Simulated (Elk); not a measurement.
# CmAs: spin-spiral energies

Wanted: E(q) for CmAs and its minimum, and the cost of two ways to get it.

Program: Elk 11.2.3 (patched build). Level of theory: LDA (Perdew-Wang); all-electron APW+lo, Dirac cores, scalar-relativistic bands. Results are calculated unless marked as measured.

### 1. The starting structure

The structure is cubic, space group Fm-3m (No. 225). The conventional cell has a = 5.901 Å, b = 5.901 Å, c = 5.901 Å, α = 90.00°, β = 90.00°, γ = 90.00°. Nearest to Cm lie 6 As at 2.95 Å. Nearest to As lie 6 Cm at 2.95 Å. Farther neighbours are not listed.

### 2. Run at q = 0

The energies of all spirals count from this run, made with the same spinor basis and mesh so that errors cancel.

The moments start as ferro +, in the xy plane (a flat spiral, cone angle 90°).

Moments are seeded by fields in the spheres (the last three columns under atoms), set against the wanted direction and reduced each loop.

elk.in reads:

```
tasks
  0

xctype
  3

rgkmax
  7.0

nempty
  12

swidth
  0.001

reducebf
  0.7

epsengy
  1e-06

maxscl
  150

lmaxi
  3

spinsprl
  .true.

spinpol
  .true.

vqlss
  0.000000 0.000000 0.000000

sppath
  './'

avec
  0.00000000000 5.57563693071 5.57563693071
  5.57563693071 0.00000000000 5.57563693071
  5.57563693071 5.57563693071 0.00000000000

atoms
  2
  'Cm.in'
  1
  0.5000000000 0.5000000000 0.5000000000   -0.750000 0.000000 0.000000
  'As.in'
  1
  0.0000000000 0.0000000000 0.0000000000   0.000000 0.000000 0.000000

ngridk
  8 8 8
```

On the command line:

```
$ OMP_NUM_THREADS=4 elk
```

Numbers of over 12 decimals in the logs are rounded to 6 here.

The log of the run:

```text
Warning(gndstate): core states of species 2 leak from the muffin-tin :   0.1423207567E-03

--- INFO.OUT ---
┌─────────────────────────┐
│ Elk code version 11.2.3 │
└─────────────────────────┘

All units are atomic (Hartree, Bohr, etc.)

┌─────────────────────────────────────────────────┐
│ Ground-state run starting from atomic densities │
└─────────────────────────────────────────────────┘

Lattice vectors :
   0.000000000       5.575636931       5.575636931
   5.575636931       0.000000000       5.575636931
   5.575636931       5.575636931       0.000000000

Reciprocal lattice vectors :
 -0.5634500045      0.5634500045      0.5634500045
  0.5634500045     -0.5634500045      0.5634500045
  0.5634500045      0.5634500045     -0.5634500045

Unit cell volume      :    346.6677595
Brillouin zone volume :   0.7155272061

Muffin-tin inner radius fraction :   0.1000000000E-01

Nuclei treated as point charges

Species : 1 (Cm)
 parameters loaded from : Cm.in
 name : curium
 nuclear charge    :   -96.00000000
 electronic charge :    96.00000000
 atomic mass :    450253.4561
 muffin-tin radius :    3.000000000
 number of radial points in muffin-tin :    797
 inner part over the whole radius :   0.9819647586E-02
 number on inner part of muffin-tin    :    574
 approximate nuclear radius :   0.1109296213E-03
 number of mesh points to nuclear radius :    305
 atomic positions (lattice), magnetic fields (Cartesian) :
  1 :   0.00000000  0.00000000  0.00000000   -0.75000000  0.00000000  0.00000000

Species : 2 (As)
 parameters loaded from : As.in
 name : arsenic
 nuclear charge    :   -33.00000000
 electronic charge :    33.00000000
 atomic mass :    136573.7220
 muffin-tin radius :    2.400000000
 number of radial points in muffin-tin :    497
 inner part over the whole radius :   0.9706720117E-02
 number on inner part of muffin-tin    :    351
 approximate nuclear radius :   0.7712558785E-04
 number of mesh points to nuclear radius :    171
 atomic positions (lattice), magnetic fields (Cartesian) :
  1 :   0.50000000  0.50000000  0.50000000    0.00000000  0.00000000  0.00000000

Total number of atoms per unit cell :    2
Total muffin-tin volume :    171.0031713
 ratio of muffin-tin to unit cell volume :   0.4932768237

Spin treatment :
 spin-polarised
 global magnetic field (Cartesian) :    0.000000000       0.000000000       0.000000000
 non-collinear magnetisation
 spin-spiral state assumed
  q-vector (lattice)   :    0.000000000       0.000000000       0.000000000
  q-vector (Cartesian) :    0.000000000       0.000000000       0.000000000
  q-vector length      :    0.000000000

Number of Bravais lattice symmetries :   48
Number of crystal symmetries         :   48
Crystal has inversion symmetry
Real symmetric eigensolver will be used

k-point grid :      8     8     8
k-point offset :    0.000000000       0.000000000       0.000000000
k-point set is reduced with full crystal symmetry group
Total number of k-points :       29

Muffin-tin radius times maximum |G+k| :    7.000000000
 using average radius
Maximum |G+k| for APW functions       :    2.592592593
Maximum (1/2)|G+k|²                   :    3.360768176
Maximum |G| for potential and density :    12.00000000
Constant for pseudocharge density :    9
 order of it for each species :   16  16
 order of it for pair densities of each species (exact exchange by exxq0 0: 16) :   12   6
Radial integration step length :    1

G-vector grid sizes :     32    32    32
Number of G-vectors :    10081

Maximum angular momentum used for
 APW functions            :    8
 outer part of muffin-tin :    6
 inner part of muffin-tin :    3

Total nuclear charge    :   -129.0000000
Total core charge       :    96.00000000
Total valence charge    :    33.00000000
Total excess charge     :    0.000000000
Total electronic charge :    129.0000000

Effective Wigner radius, rₛ :   0.8624720795

Number of empty states         :     24
Total number of valence states :     82
Total number of core states    :     96

Third-order local-orbitals added for an l without core states : T
Total number of local-orbitals :     47

Exchange-correlation functional :      3     0     0
 Perdew-Wang/Ceperley-Alder, Phys. Rev. B 45, 13244 (1992)
 gradient requirement :    0
 local density approximation (LDA)

Smearing type :    3
 Fermi-Dirac
Smearing width :   0.1000000000E-02
Effective electronic temperature (K) :    315.7750248

Mixing type :    3
 Broyden mixing, J. Phys. A: Math. Gen. 17, L317 (1984)

Kohn-Sham potential initialised from atomic data

┌──────────────────────────────┐
│ Self-consistent loop started │
└──────────────────────────────┘

┌─────────────────┐
│ Loop number : 1 │
└─────────────────┘

Energies :
 Fermi                       :     0.122428
 sum of occupied eigenvalues :     -21176.551556614
 electron kinetic            :      41764.704406453
 core electron kinetic       :      41389.423420687
 Coulomb                     :     -74790.223265205
 Coulomb potential           :     -62166.552311551
 nuclear-nuclear             :     -2428.0432848721
 electron-nuclear            :     -82601.169776231
 Hartree                     :      10238.989795898
 Madelung                    :     -43706.947109429
 xc potential                :     -774.28603292951
 xc effective B-field        :    -0.448355
 external B-field            :      0.000000
 exchange                    :     -570.77730237503
 correlation                 :     -13.247284429433
 electron entropic           :    -0.16893576978656E-04
 total energy                :     -33609.543462451
 (external B-field energy excluded from total)

Density of states at Fermi energy :    4.692065108
 (states/Hartree/unit cell)

Estimated indirect band gap :   0.6940875621E-02
 from k-point 18 to k-point 6
Estimated direct band gap   :   0.1379213627E-01
 at k-point 13

Charges :
 core                        :    96.00000000
 valence                     :    33.00000000
 interstitial                :    3.093550385
 muffin-tins (core leakage)
  species : 1 (Cm)
   atom 1                    :    94.00214676     (  0.3288261510E-04)
  species : 2 (As)
   atom 1                    :    31.90430285     (  0.1445805239E-03)
 total in muffin-tins        :    125.9064496
 total calculated charge     :    128.9998558
 total charge                :    129.0000000
 error                       :   0.1442047080E-03

Moments :
 interstitial                :   0.1903329184      0.1377874089E-10 -0.1829569861E-09
 muffin-tins
  species : 1 (Cm)
   atom 1                    :    6.820708148      0.4800679677E-10 -0.1708648616E-09
  species : 2 (As)
   atom 1                    :  -0.3865857949E-01  0.1687138997E-10  0.2520066881E-09
 total in muffin-tins        :    6.782049568      0.6487818673E-10  0.8114182645E-10
 total moment                :    6.972382487      0.7865692762E-10 -0.1018151597E-09

┌─────────────────┐
│ Loop number : 2 │
└─────────────────┘

Energies :
 Fermi                       :     0.123400
 sum of occupied eigenvalues :     -21176.554997810
 electron kinetic            :      41755.764298468
 core electron kinetic       :      41382.324662982
 Coulomb                     :     -74790.416369187
 Coulomb potential           :     -62166.300780638
 nuclear-nuclear             :     -2428.0432848721
 electron-nuclear            :     -82601.808369983
 Hartree                     :      10239.435285668
 Madelung                    :     -43707.265978868
 xc potential                :     -765.69516940183
 xc effective B-field        :    -0.448533
 external B-field            :      0.000000
 exchange                    :     -570.78477894029
 correlation                 :     -13.247437253672
 electron entropic           :    -0.16661847089110E-04
 total energy                :     -33618.684303575
 (external B-field energy excluded from total)

Density of states at Fermi energy :    4.638201816
 (states/Hartree/unit cell)

Estimated indirect band gap :   0.6894727213E-02
 from k-point 18 to k-point 6
Estimated direct band gap   :   0.1376826821E-01
 at k-point 13

Charges :
 core                        :    96.00000000
 valence                     :    33.00000000
 interstitial                :    3.093517034
 muffin-tins (core leakage)
  species : 1 (Cm)
   atom 1                    :    94.00897068     (  0.3281542729E-04)
  species : 2 (As)
   atom 1                    :    31.89751229     (  0.1446263545E-03)
 total in muffin-tins        :    125.9064830
 total calculated charge     :    128.9998561
 total charge                :    129.0000000
 error                       :   0.1438742295E-03

Moments :
 interstitial                :   0.1897046537      0.2570634537E-07 -0.6428208994E-07
 muffin-tins
  species : 1 (Cm)
   atom 1                    :    6.821618628      0.1012350159E-06 -0.1518173475E-07
  species : 2 (As)
   atom 1                    :  -0.3873491140E-01  0.6559996251E-07  0.4335776846E-07
 total in muffin-tins        :    6.782883717      0.1668349784E-06  0.2817603371E-07
 total moment                :    6.972588371      0.1925413238E-06 -0.3610605623E-07

RMS change in Kohn-Sham potential (target) :    3.780172046     (  0.1000000000E-05)
Absolute change in total energy (target)   :    9.140841124     (  0.1000000000E-05)

[... loops 3 to 26 left out ...]

┌──────────────────┐
│ Loop number : 27 │
└──────────────────┘

Energies :
 Fermi                       :     0.247149
 sum of occupied eigenvalues :     -21164.919893607
 electron kinetic            :      41771.673751802
 core electron kinetic       :      41393.020498699
 Coulomb                     :     -74796.630965116
 Coulomb potential           :     -62160.871415104
 nuclear-nuclear             :     -2428.0432848721
 electron-nuclear            :     -82619.741578875
 Hartree                     :      10251.153898631
 Madelung                    :     -43716.195257564
 xc potential                :     -775.27375258610
 xc effective B-field        :    -0.448476
 external B-field            :      0.000000
 exchange                    :     -570.97804652021
 correlation                 :     -13.250890372598
 electron entropic           :    -0.45852757737277E-04
 total energy                :     -33609.186196060
 (external B-field energy excluded from total)

Density of states at Fermi energy :    13.60672794
 (states/Hartree/unit cell)

Estimated indirect band gap :   0.1630550442E-02
 from k-point 2 to k-point 21
Estimated direct band gap   :   0.8603974572E-02
 at k-point 21

Charges :
 core                        :    96.00000000
 valence                     :    33.00000000
 interstitial                :    3.135338700
 muffin-tins (core leakage)
  species : 1 (Cm)
   atom 1                    :    94.23733423     (  0.3098655958E-04)
  species : 2 (As)
   atom 1                    :    31.62732707     (  0.1423207562E-03)
 total in muffin-tins        :    125.8646613
 total calculated charge     :    128.9998727
 total charge                :    129.0000000
 error                       :   0.1273355633E-03

Moments :
 interstitial                :   0.1950437249      0.1048210286E-04 -0.1175724184E-04
 muffin-tins
  species : 1 (Cm)
   atom 1                    :    6.829890592      0.2285001115E-03 -0.9933372861E-05
  species : 2 (As)
   atom 1                    :  -0.6155033699E-01  0.1474299667E-04  0.8619601120E-05
 total in muffin-tins        :    6.768340255      0.2432431082E-03 -0.1313771740E-05
 total moment                :    6.963383980      0.2537252111E-03 -0.1307101358E-04

RMS change in Kohn-Sham potential (target) :   0.3295561641E-07 (  0.1000000000E-05)
Absolute change in total energy (target)   :   0.3473105608E-06 (  0.1000000000E-05)

Convergence targets achieved

┌──────────────────┐
│ Loop number : 28 │
└──────────────────┘

Energies :
 Fermi                       :     0.247149
 sum of occupied eigenvalues :     -21164.919891775
 electron kinetic            :      41771.673753450
 core electron kinetic       :      41393.020499529
 Coulomb                     :     -74796.630965113
 Coulomb potential           :     -62160.871413554
 nuclear-nuclear             :     -2428.0432848721
 electron-nuclear            :     -82619.741580519
 Hartree                     :      10251.153900279
 Madelung                    :     -43716.195258336
 xc potential                :     -775.27375405340
 xc effective B-field        :    -0.448476
 external B-field            :      0.000000
 exchange                    :     -570.97804649008
 correlation                 :     -13.250890382453
 electron entropic           :    -0.45853301496364E-04
 total energy                :     -33609.186194389
 (external B-field energy excluded from total)

Density of states at Fermi energy :    13.60690483
 (states/Hartree/unit cell)

Estimated indirect band gap :   0.1630526999E-02
 from k-point 2 to k-point 21
Estimated direct band gap   :   0.8604044894E-02
 at k-point 21

Charges :
 core                        :    96.00000000
 valence                     :    33.00000000
 interstitial                :    3.135338703
 muffin-tins (core leakage)
  species : 1 (Cm)
   atom 1                    :    94.23733426     (  0.3098656234E-04)
  species : 2 (As)
   atom 1                    :    31.62732704     (  0.1423207567E-03)
 total in muffin-tins        :    125.8646613
 total calculated charge     :    128.9998727
 total charge                :    129.0000000
 error                       :   0.1273356000E-03

Moments :
 interstitial                :   0.1950436954      0.1065036241E-04 -0.1176353807E-04
 muffin-tins
  species : 1 (Cm)
   atom 1                    :    6.829889702      0.2343914550E-03 -0.1004903894E-04
  species : 2 (As)
   atom 1                    :  -0.6154977554E-01  0.1468983570E-04  0.8620801430E-05
 total in muffin-tins        :    6.768339927      0.2490812907E-03 -0.1428237506E-05
 total moment                :    6.963383622      0.2597316531E-03 -0.1319177557E-04

┌──────────────────────────────┐
│ Self-consistent loop stopped │
└──────────────────────────────┘

Warning : core states of species 2 leak from the muffin-tin :   0.1423207567E-03

Wrote STATE.OUT
```

Wall time 51 s (4 threads of Arm Neoverse V2, shared host); peak memory 0.24 GiB; 2.9 min of CPU time.

Numbers from this step:

```yaml
density_of_states_at_the_fermi_level: 0.5000 states/eV/cell
moment_between_the_spheres: 0.1950, 0, 0 μB
magnetization: 6.963, 0, 0 μB
final_state: ferromagnetic
largest_moment: 6.830 μB
```

After 28 cycles the largest moment stands at 6.83 μB.

(Continued in part 2 of 2.)

[Logs and program files are shortened in this print: banners, set-up blocks, solver, clock and traceback lines can be left out without a mark of their own.]

[Logs are printed without paths, hosts, clocks, repeated set-up lines and the standing remarks that a program may print on its own settings, such as how far it seeks lower states.]

[Hosts, paths, dates, database ids (printed as entryN), source tags and the programs' standing remarks are cut or masked in the printed files.]

[Where a cell is said to come from a database of computed structures, the database is the Materials Project.]
